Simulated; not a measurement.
# Lattice dynamics of AgC (built on the sites of a database entry of TlC)

Wanted: phonon frequencies of AgC (built on the sites of a database entry of TlC) and what follows from them.

Main program and level: unnamed code; DFT LDA, scalar-relativistic, plane waves, PAW.

The structure was built from a prototype and need not be the compound's stable phase.

## Step 1: The structure

It takes space group P4mm (No. 99, tetragonal). The conventional cell has a = 3.414 Å, b = 3.414 Å, c = 3.235 Å, α = 90.00°, β = 90.00°, γ = 90.00°. Nearest to Ag lie 4 C at 2.42 Å. Nearest to C lie 4 Ag at 2.42 Å. Farther neighbours are not listed.

## Step 2: Coarse relaxation

The start is far from rest, so a relaxation with loose tolerances brings it close first.

input.yaml reads:

```yaml
crystal:
  lattice:
    - [3.41423, 0.0, 0.0]
    - [0.0, 3.41423, 0.0]
    - [0.0, 0.0, 3.23463]
  atoms:
    - { symbol: Ag, position: [0.0, 0.0, 0.127415] }
    - { symbol: C, position: [0.5, 0.5, 0.162585] }
kpoints:
  mp_grid: { grid: [6, 6, 6] }
hamiltonian:
  xc: lda
scf:
  occupations: { method: gaussian, width: 0.1 }
output:
  forces: true
  stress: true
  eigenvalues: true
relax:
  adjacent_minimum: "off"
  f_tol: 0.05
  max_steps: 80
  cell: { stress_tol: 0.5 }
```

Run with:

```bash
$ dft run input.yaml --threads 4 --pin off --max-ram 7168MiB --backend cpu --events-out ev --progress --plain --runs-dir out
```

Numbers of over 12 decimals in the logs are rounded to 6 here.

Output:

```text
The last accepted step is kept in <dir> (removed where the run ends without a failure and the disk answers)
Engine: dft, aarch64-unknown-linux-gnu
Pseudopotentials: kind: paw
Pseudopotential: Ag, paw, valence charge 19, recommended cutoff 420 eV (normal), Ag.paw
Pseudopotential: C, paw, valence charge 4, recommended cutoff 420 eV (normal), C.paw
Functional definition: SPW92
  exchange = slater_x
[...]
--- Relaxed structure (9 steps of the walk, 9 accepted, 2 SCFs on fresh bases) ---
  F+E_penalty+E_count = -7696.60544946 eV   max|allowed force component| = 7.471e-4 eV/Å   (the final SCF, on the basis selected at the relaxed cell)
  cell:  # Å, volume = 24.2196 Å³
    - [3.065349, 0, -1.6380276546030928e-16]
    - [0, 3.065349, 0]
    - [-1.5518618817152927e-16, 0, 2.577546]
  atoms:
    - { symbol: Ag, position: [3.2624397672875115e-18, 0, 0.145139] }
    - { symbol: C, position: [0.5, 0.5, 0.144861] }
[key lines of the parts left out:]
SCF converged after 6 iterations
Free energy (F): -7696.605449 eV
Fermi energy:    14.838149 eV
P = ⅓ Tr σ = 0.0554 GPa (0.554 kbar)
```

Run time: 6.4 s. Hardware: 4 threads of Arm Neoverse V2, shared host; peak memory 0.32 GiB; 22 s of CPU time.

Relaxation path:

```tsv
step	energy less that of the first step (eV)	largest force component (eV/Å)	pressure (GPa)	volume (Å³)
1	0.0000	0.0304	-21.84	37.71
2	-0.6416	0.0044	-19.21	33.10
3	-1.0931	0.1132	-10.89	28.80
4	-1.2300	0.0097	-0.44	25.81
5	-1.2800	0.0143	0.93	24.73
6	-1.3014	0.0077	1.89	23.95
7	-1.3026	0.0009	-0.01	24.31
8	-1.3031	0.0000	-0.16	24.28
9*	-1.2990	0.0000	-0.38	24.28
10	-1.2992	0.0007	0.06	24.22
11*	-1.2991	0.0007	0.06	24.22
```

Relaxation steps marked * repeat the geometry before them on a plane-wave basis chosen anew for their cell, so energy and pressure can jump there.

The run keeps the 8 symmetry operations that it works with, so distortions that break them were not tested.

```tsv
cell as run	before	after	change
a (Å)	3.414	3.065	-10.2 %
b (Å)	3.414	3.065	-10.2 %
c (Å)	3.235	2.578	-20.3 %
volume (Å³/atom)	18.85	12.11	-35.8 %
```

The atoms that moved most (Å, as changes of fractional coordinates times the final cell):

```tsv
atom	dx	dy	dz	length
Ag1	0.000	0.000	0.046	0.046
C2	0.000	0.000	-0.046	0.046
```

The relaxed structure:

```cif
data_structure
_symmetry_space_group_name_H-M 'P 1'
_symmetry_Int_Tables_number 1
_cell_length_a 3.0653
_cell_length_b 3.0653
_cell_length_c 2.5775
_cell_angle_alpha 90.000
_cell_angle_beta 90.000
_cell_angle_gamma 90.000
_cell_volume 24.22
loop_
_atom_site_label
_atom_site_type_symbol
_atom_site_fract_x
_atom_site_fract_y
_atom_site_fract_z
_atom_site_occupancy
Ag1 Ag 0.00000 0.00000 0.14514 1
C2 C 0.50000 0.50000 0.14486 1
```

Numbers from this step:

* pressure: 0.05541 GPa
* volume per atom: 12.11 Å³
* gap on the k-mesh: 0 eV

In this step the volume went from 18.85 to 12.11 Å³/atom.

## Step 3: Bringing the structure to rest

The cell and atoms are relaxed, since residual forces and stress would shift the frequencies.

input.yaml reads:

```yaml
crystal:
  lattice:
    - [3.0653487425, 0.0, 0.0]
    - [0.0, 3.0653487425, 0.0]
    - [0.0, 0.0, 2.5775464443]
  atoms:
    - { symbol: Ag, position: [0.0, 0.0, 0.1451390264] }
    - { symbol: C, position: [0.5, 0.5, 0.1448609736] }
kpoints:
  mp_grid: { grid: [12, 12, 14] }
hamiltonian:
  xc: lda
scf:
  occupations: { method: gaussian, width: 0.1 }
output:
  forces: true
  stress: true
  eigenvalues: true
  write_density: true
  write_potential: true
  elf: true
  volumetric_format: npy
relax:
  adjacent_minimum: "off"
  f_tol: 0.005
  max_steps: 80
  cell: { stress_tol: 0.05 }
```

Output:

```text
[...]
Crystal: 2 atoms, lattice volume = 24.220 Å³
Basis set: ecut = 420 eV, 473 PW (Γ)
Bands: 16, of which v1, the nominal top of the filled ones, is band 12 counted from 1 (11 counted from 0)
Symmetry: 8 space group operations
[...]
k-points: 224 of 2016 (time reversal used)
[...]
SCF iter   1: F=—  HF=-7696.589133 eV  |F-HF|=—  |Δ(HF+E_count)|=         —  Δρ=1.30e-2  dr2=3.52e-2  ethr=1.77e-3  ⟨swp⟩=4.5  Hψ=15686  notcnv=0
[...]
SCF iter   6: F=-7696.581514 eV  HF=-7696.581514 eV  |F-HF|=1.55e-10  |Δ(HF+E_count)|=  6.29e-10  Δρ=1.11e-6  dr2=2.00e-10  ethr=1.30e-10  ⟨swp⟩=5.1  Hψ=19044  notcnv=0
SCF 1 converged in 6 iterations: F = -7696.581514 eV  dr2 = 2.00e-10
[...]
relax step   1: F+E_penalty+E_count = -7696.58151448 eV  Δ(F+E_penalty+E_count) = +0.000e0 eV  max|allowed force component| = 9.579e-4 eV/Å  Δτ_max = 0.0000 Å  P = +0.933 GPa  Ω = 24.220 Å³  (6 SCF iters, dr2 threshold 1.00e-7 eV, accepted)
Crystal: 2 atoms, lattice volume = 24.517 Å³
Basis set: ecut = 420 eV, 481 PW (Γ)
[...]
SCF iter   6: F=-7696.585384 eV  HF=-7696.585384 eV  |F-HF|=8.19e-12  |Δ(HF+E_count)|=  4.46e-11  Δρ=2.51e-7  dr2=1.01e-11  ethr=1.00e-12  ⟨swp⟩=3.7  Hψ=15225  notcnv=0
SCF 2 converged in 6 iterations: F = -7696.585384 eV  dr2 = 1.01e-11
relax step   2: F+E_penalty+E_count = -7696.58538423 eV  Δ(F+E_penalty+E_count) = -3.870e-3 eV  max|allowed force component| = 6.002e-4 eV/Å  Δτ_max = 0.0001 Å  P = -0.508 GPa  Ω = 24.517 Å³  energy of the carried Pulay correction = -3.759e-4 eV  (6 SCF iters, dr2 threshold 2.00e-7 eV, accepted)
Crystal: 2 atoms, lattice volume = 24.512 Å³
[...]
SCF iter   6: F=-7696.586759 eV  HF=-7696.586759 eV  |F-HF|=1.18e-11  |Δ(HF+E_count)|=  8.27e-10  Δρ=5.15e-7  dr2=3.31e-11  ethr=1.83e-11  ⟨swp⟩=4.4  Hψ=17346  notcnv=0
SCF 3 converged in 6 iterations: F = -7696.586759 eV  dr2 = 3.31e-11
relax step   3: F+E_penalty+E_count = -7696.58675895 eV  Δ(F+E_penalty+E_count) = -1.375e-3 eV  max|allowed force component| = 2.931e-4 eV/Å  Δτ_max = 0.0001 Å  P = -0.055 GPa  Ω = 24.512 Å³  energy of the carried Pulay correction = -3.044e-4 eV  (6 SCF iters, dr2 threshold 2.00e-7 eV, accepted)
[...]
relax step   4: F+E_penalty+E_count = -7696.58695264 eV  Δ(F+E_penalty+E_count) = -1.937e-4 eV  max|allowed force component| = 1.010e-4 eV/Å  Δτ_max = 0.0001 Å  P = +0.007 GPa  Ω = 24.538 Å³  energy of the carried Pulay correction = -3.109e-4 eV  (6 SCF iters, dr2 threshold 2.00e-7 eV, accepted)
[...]
relax step   5: F+E_penalty+E_count = -7696.58695651 eV  Δ(F+E_penalty+E_count) = -3.863e-6 eV  max|allowed force component| = 1.755e-5 eV/Å  Δτ_max = 0.0000 Å  P = -0.002 GPa  Ω = 24.551 Å³  energy of the carried Pulay correction = -3.205e-4 eV  (6 SCF iters, accepted)
[...]
relax step   6: F+E_penalty+E_count = -7696.58741673 eV  Δ(F+E_penalty+E_count) = -4.602e-4 eV  max|allowed force component| = 1.701e-5 eV/Å  Δτ_max = 0.0000 Å  P = +0.029 GPa  Ω = 24.551 Å³  stress off target by 9.23e-2 GPa  SCF on the basis re-selected at this cell (its energy is not comparable with the rows above)  (6 SCF iters)
[...]
relax step   7: F+E_penalty+E_count = -7696.58740927 eV  Δ(F+E_penalty+E_count) = +7.466e-6 eV  max|allowed force component| = 2.054e-5 eV/Å  Δτ_max = 0.0000 Å  P = +0.001 GPa  Ω = 24.565 Å³  energy of the carried Pulay correction = -1.547e-5 eV  (6 SCF iters, accepted)
[...]
SCF iter   7: F=-7696.587419 eV  HF=-7696.587419 eV  |F-HF|=3.64e-12  |Δ(HF+E_count)|=  9.09e-13  Δρ=7.24e-10  dr2=1.38e-16  ethr=1.00e-12  ⟨swp⟩=2.0  Hψ=9032  notcnv=0
SCF 8 converged in 7 iterations: F = -7696.587419 eV  dr2 = 1.38e-16
relax step   8: F+E_penalty+E_count = -7696.58741883 eV  Δ(F+E_penalty+E_count) = -9.568e-6 eV  max|allowed force component| = 2.082e-5 eV/Å  Δτ_max = 0.0000 Å  P = +0.002 GPa  Ω = 24.565 Å³  stress off target by 9.57e-3 GPa  SCF on the basis re-selected at this cell (its energy is not comparable with the rows above)  (7 SCF iters)
[...]
SCF converged after 7 iterations
Free energy (F): -7696.587419 eV
[...]
Internal energy: -7696.579838 eV  (E = F + TS)
E sigma→0 (E₀):  -7696.583629 eV
Entropy (-TS):   -0.007581 eV (-3.790 meV/atom)
Fermi energy:    14.618840 eV
[...]
--- Forces (eV/Å), atoms counted from 1 ---
  atom   1  Ag    -0.00000000     0.00000000     0.00002151
  atom   2  C      0.00000000     0.00000000    -0.00002013
  max |Σ_I F_I| component: 1.37e-6 eV/Å
--- Stress (GPa, compression-positive) ---
       -0.002436       0.000000       0.000000
        0.000000      -0.002436       0.000000
        0.000000       0.000000       0.009570
  P = ⅓ Tr σ = 0.0016 GPa (0.016 kbar)
--- Band table (eV; the first three rows and the last of 224) ---
  k-point 0: bands = [... 8 lower, 10.5550, 10.5550, 13.8139, 13.8139, 16.7909, 19.5168, 27.5978, 29.5963]
  k-point 1: bands = [... 8 lower, 10.4705, 10.4705, 13.8767, 13.8767, 16.4578, 19.5668, 27.6175, 29.7874]
  k-point 2: bands = [... 8 lower, 10.2469, 10.2469, 14.0440, 14.0440, 15.6109, 19.7045, 27.6768, 29.9470]
  k-point 223: bands = [... 8 lower, 11.1938, 12.1944, 12.1944, 12.4090, 14.0283, 20.4994, 24.1856, 25.1024]
--- Relaxed structure (6 steps of the walk, 6 accepted, 2 SCFs on fresh bases) ---
[...]
cell:  # Å, volume = 24.5650 Å³
    - [3.047330, 0, 0]
    - [0, 3.047330, 0.0]
    - [0, 0.0, 2.645312]
  atoms:
    - { symbol: Ag, position: [0, 0, 0.144997] }
    - { symbol: C, position: [0.500000, 0.500000, 0.145003] }
```

Wall time 17 s (4 threads); peak memory 0.42 GiB.

Relaxation path:

```tsv
step	energy less that of the first step (eV)	largest force component (eV/Å)	pressure (GPa)	volume (Å³)
1	0.0000	0.0010	0.93	24.22
2	-0.0039	0.0006	-0.51	24.52
3	-0.0052	0.0003	-0.06	24.51
4	-0.0054	0.0001	0.01	24.54
5	-0.0054	0.0000	0.00	24.55
6*	-0.0059	0.0000	0.03	24.55
7	-0.0059	0.0000	0.00	24.56
8*	-0.0059	0.0000	0.00	24.56
```

Relaxation steps marked * repeat the geometry before them on a plane-wave basis chosen anew for their cell, so energy and pressure can jump there.

Forces are held to the 8 operations that the run works with; a distortion that breaks them can't arise in this run.

```tsv
cell as run	before	after	change
a (Å)	3.065	3.047	-0.6 %
b (Å)	3.065	3.047	-0.6 %
c (Å)	2.578	2.645	+2.6 %
volume (Å³/atom)	12.11	12.28	+1.4 %
```

The relaxed structure:

```
Ag C
1.0
     3.04733    0.00000    0.00000
     0.00000    3.04733    0.00000
     0.00000    0.00000    2.64531
Ag C
1 1
Direct
  0.00000 0.00000 0.14500
  0.50000 0.50000 0.14500
```

Numbers from this step:

```
pressure        : 0.001566 GPa
volume per atom : 12.28 Å³
```

Valence density in the ab plane at fractional z = 0.145, with atoms of Ag and C within 0.2 Å of it. It is the smooth field of the valence electrons, not physical close to the nuclei.

Values in e/Å³, 16 rows by 16 columns:
```
18 16 11  6  2  1  0  0  0  0  0  1  2  6 11 16
13 11  7  4  1  1  0  0  0  0  0  1  1  4  7 11
 7  6  4  2  1  1  0  0  0  0  0  1  1  2  4  6
 3  2  1  1  1  1  1  1  1  1  1  1  1  1  1  2
 1  1  1  1  1  1  1  1  1  1  1  1  1  1  1  1
 0  0  0  0  1  1  1  2  2  2  1  1  1  0  0  0
 0  0  0  0  1  1  2  2  2  2  2  1  1  0  0  0
 0  0  0  0  1  1  2  2  2  2  2  1  1  0  0  0
 0  0  0  0  1  1  2  2  2  2  2  1  1  0  0  0
 0  0  0  0  1  1  1  2  2  2  1  1  1  0  0  0
 1  1  1  1  1  1  1  1  1  1  1  1  1  1  1  1
 3  2  1  1  1  1  1  1  1  1  1  1  1  1  1  2
 7  6  4  2  1  1  0  0  0  0  0  1  1  2  4  6
13 11  7  4  1  1  0  0  0  0  0  1  1  4  7 11
18 16 11  6  2  1  0  0  0  0  0  1  2  6 11 16
21 18 13  7  3  1  0  0  0  0  0  1  3  7 13 18
```
Columns run along a (3.0 Å), rows up along b (3.0 Å). Atoms in or near the plane, at fractional coordinates: Ag at (0.00, 0.00), C at (0.50, 0.50).

Electrostatic potential energy in the ab plane at fractional z = 0.145, with atoms of Ag and C within 0.2 Å of it. With pseudopotentials it is smooth inside the atoms' cores, unlike the true potential.

Values in eV, 16 rows by 16 columns:
```
-32 -31 -26 -19 -10   3  12  15  16  15  12   3 -10 -19 -26 -31
-27 -26 -22 -15  -6   6  13  15  16  15  13   6  -6 -15 -22 -26
-20 -19 -15  -9   1  10  12  13  13  13  12  10   1  -9 -15 -19
-11 -10  -6   1   8  10  10   9   8   9  10  10   8   1  -6 -10
  2   3   6  10  10   8   1  -8 -13  -8   1   8  10  10   6   3
 12  12  13  12  10   1 -18 -36 -43 -36 -18   1  10  12  13  12
 15  15  15  13   9  -8 -36 -59 -59 -59 -36  -8   9  13  15  15
 16  16  16  13   8 -13 -43 -59 -59 -59 -43 -13   8  13  16  16
 15  15  15  13   9  -8 -36 -59 -59 -59 -36  -8   9  13  15  15
 12  12  13  12  10   1 -18 -36 -43 -36 -18   1  10  12  13  12
  2   3   6  10  10   8   1  -8 -13  -8   1   8  10  10   6   3
-11 -10  -6   1   8  10  10   9   8   9  10  10   8   1  -6 -10
-20 -19 -15  -9   1  10  12  13  13  13  12  10   1  -9 -15 -19
-27 -26 -22 -15  -6   6  13  15  16  15  13   6  -6 -15 -22 -26
-32 -31 -26 -19 -10   3  12  15  16  15  12   3 -10 -19 -26 -31
-34 -32 -27 -20 -11   2  12  15  16  15  12   2 -11 -20 -27 -32
```
Columns run along a (3.0 Å; values clipped at the 3rd and 97th percentile), rows up along b (3.0 Å). Atoms in or near the plane, at fractional coordinates: Ag at (0.00, 0.00), C at (0.50, 0.50).

ELF in the ab plane at fractional z = 0.145, with atoms of Ag and C within 0.2 Å of it. It is the smooth field of the valence electrons, not physical close to the nuclei.

Values, 16 rows by 16 columns:
```
0.82 0.78 0.67 0.55 0.41 0.25 0.16 0.17 0.18 0.17 0.16 0.25 0.41 0.55 0.67 0.78
0.71 0.67 0.56 0.43 0.31 0.21 0.21 0.29 0.33 0.29 0.21 0.21 0.31 0.43 0.56 0.67
0.59 0.55 0.43 0.31 0.23 0.25 0.39 0.55 0.59 0.55 0.39 0.25 0.23 0.31 0.43 0.55
0.45 0.41 0.31 0.23 0.26 0.46 0.68 0.77 0.78 0.77 0.68 0.46 0.26 0.23 0.31 0.41
0.27 0.25 0.21 0.25 0.46 0.73 0.83 0.81 0.79 0.81 0.83 0.73 0.46 0.25 0.21 0.25
0.16 0.16 0.21 0.39 0.68 0.83 0.80 0.67 0.58 0.67 0.80 0.83 0.68 0.39 0.21 0.16
0.14 0.17 0.29 0.55 0.77 0.81 0.67 0.34 0.16 0.34 0.67 0.81 0.77 0.55 0.29 0.17
0.14 0.18 0.33 0.59 0.78 0.79 0.58 0.16 0.02 0.16 0.58 0.79 0.78 0.59 0.33 0.18
0.14 0.17 0.29 0.55 0.77 0.81 0.67 0.34 0.16 0.34 0.67 0.81 0.77 0.55 0.29 0.17
0.16 0.16 0.21 0.39 0.68 0.83 0.80 0.67 0.58 0.67 0.80 0.83 0.68 0.39 0.21 0.16
0.27 0.25 0.21 0.25 0.46 0.73 0.83 0.81 0.79 0.81 0.83 0.73 0.46 0.25 0.21 0.25
0.45 0.41 0.31 0.23 0.26 0.46 0.68 0.77 0.78 0.77 0.68 0.46 0.26 0.23 0.31 0.41
0.59 0.55 0.43 0.31 0.23 0.25 0.39 0.55 0.59 0.55 0.39 0.25 0.23 0.31 0.43 0.55
0.71 0.67 0.56 0.43 0.31 0.21 0.21 0.29 0.33 0.29 0.21 0.21 0.31 0.43 0.56 0.67
0.82 0.78 0.67 0.55 0.41 0.25 0.16 0.17 0.18 0.17 0.16 0.25 0.41 0.55 0.67 0.78
0.87 0.82 0.71 0.59 0.45 0.27 0.16 0.14 0.14 0.14 0.16 0.27 0.45 0.59 0.71 0.82
```
Columns run along a (3.0 Å), rows up along b (3.0 Å). Atoms in or near the plane, at fractional coordinates: Ag at (0.00, 0.00), C at (0.50, 0.50).

In this step the volume went from 12.11 to 12.28 Å³/atom.

## Step 4: Tight relaxation

Phonons need a cell at rest on their own settings, so the relaxation is repeated with tight tolerances on forces and stress, using the mesh and the filling of the phonon run that follows.

input.yaml reads:

```yaml
crystal:
  lattice:
    - [3.0473304846, 0.0, 0.0]
    - [0.0, 3.0473304846, 0.0]
    - [0.0, 0.0, 2.6453121769]
  atoms:
    - { symbol: Ag, position: [0.0, 0.0, 0.1449965146] }
    - { symbol: C, position: [0.5, 0.5, 0.1450034854] }
kpoints:
  mp_grid: { grid: [12, 12, 16] }
hamiltonian:
  xc: lda
scf:
  occupations: { method: methfessel_paxton, width: 0.15 }
output:
  forces: true
  stress: true
  eigenvalues: true
relax:
  adjacent_minimum: "off"
  f_tol: 0.001
  max_steps: 60
  cell: { stress_tol: 0.01 }
```

Output:

```text
[...]
k-point 251: bands = [... 8 lower, 11.2082, 12.2118, 12.2118, 12.4451, 14.0619, 20.5296, 24.2176, 25.1367]
--- Relaxed structure (4 steps of the walk, 4 accepted, 1 SCFs on fresh bases) ---
[...]
cell:  # Å, volume = 24.5319 Å³
    - [3.045190, 0, 0]
    - [0, 3.045190, 0]
    - [0, 0, 2.645464]
  atoms:
    - { symbol: Ag, position: [0, 0, 0.145] }
    - { symbol: C, position: [0.5, 0.5, 0.145] }
[key lines of the parts left out:]
SCF converged after 5 iterations
Free energy (F): -7696.585165 eV
Fermi energy:    14.635890 eV
P = ⅓ Tr σ = 0.0039 GPa (0.039 kbar)
```

Elapsed: 6 s, on 4 threads; peak memory 0.39 GiB.

Little changed from the start: no atom moved by 0.005 Å and no cell edge by 0.1 %.

This step gave:

```yaml
pressure: 0.003890 GPa
volume_per_atom: 12.27 Å³
```

The forces vanish by symmetry and the pressure is 0.004 GPa, within the tolerances set. The cell now holds 12.27 Å³/atom. Within 0.01 Å the structure now has space group P4/mmm, not the P4mm of the start.

(Part 1 of 2 ends here.)

[Logs are printed without paths, hosts, clocks, repeated set-up lines and the standing remarks that a program may print on its own settings, such as how far it seeks lower states.]

[Hosts, paths, dates, database ids (printed as entryN), source tags and the programs' standing remarks are cut or masked in the printed files.]
